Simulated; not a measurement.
# Calculated records

## Ir wire along [110], 14 atoms a period: bands along the axis

The cell holds 14 atoms: 14 Ir. Its edges and angles: a = 14.540 Å, b = 15.010 Å, c = 2.665 Å, α = 90.0°, β = 90.0°, γ = 90.0°. Vacuum lies along a and b. The structure's axis is c.

```
method                                                      : DFT PBE, plane waves, PAW; relaxation of a wire's period; PAW set soft_1 (and 1 further level or step)
program                                                     : unnamed code
settings of one run                                         : cutoff 420 eV, 1×1×30 k-mesh, Fermi-Dirac occupations, smearing width 0.05 eV, PAW set soft 1
cost                                                        : 2 runs, 5.9 min in all on 4 threads of Arm Neoverse V1, shared host (the runs of this entry)
notes                                                       : Values taken over the cell’s volume include its vacuum. Spin-orbit coupling is left out. Spin-orbit coupling is left out, which matters for the bands of heavy atoms.
cell length, PBE                                            : 2.665 Å
ballistic conductance by band crossings, a lower bound, PBE : 20 G₀
```

Under PBE the cell's length is 2.67 Å, and the bands cross the Fermi level 20 times between Γ and Z, which gives a perfect wire at least 20 G₀ (opposite crossings within one step of the path cancel in such a count). No spin was allowed, though thin wires with open d shells can turn magnetic.

[Logs are printed without paths, hosts, clocks, repeated set-up lines and the standing remarks that a program may print on its own settings, such as how far it seeks lower states.]

[Hosts, paths, dates, database ids (printed as entryN), source tags and the programs' standing remarks are cut or masked in the printed files.]
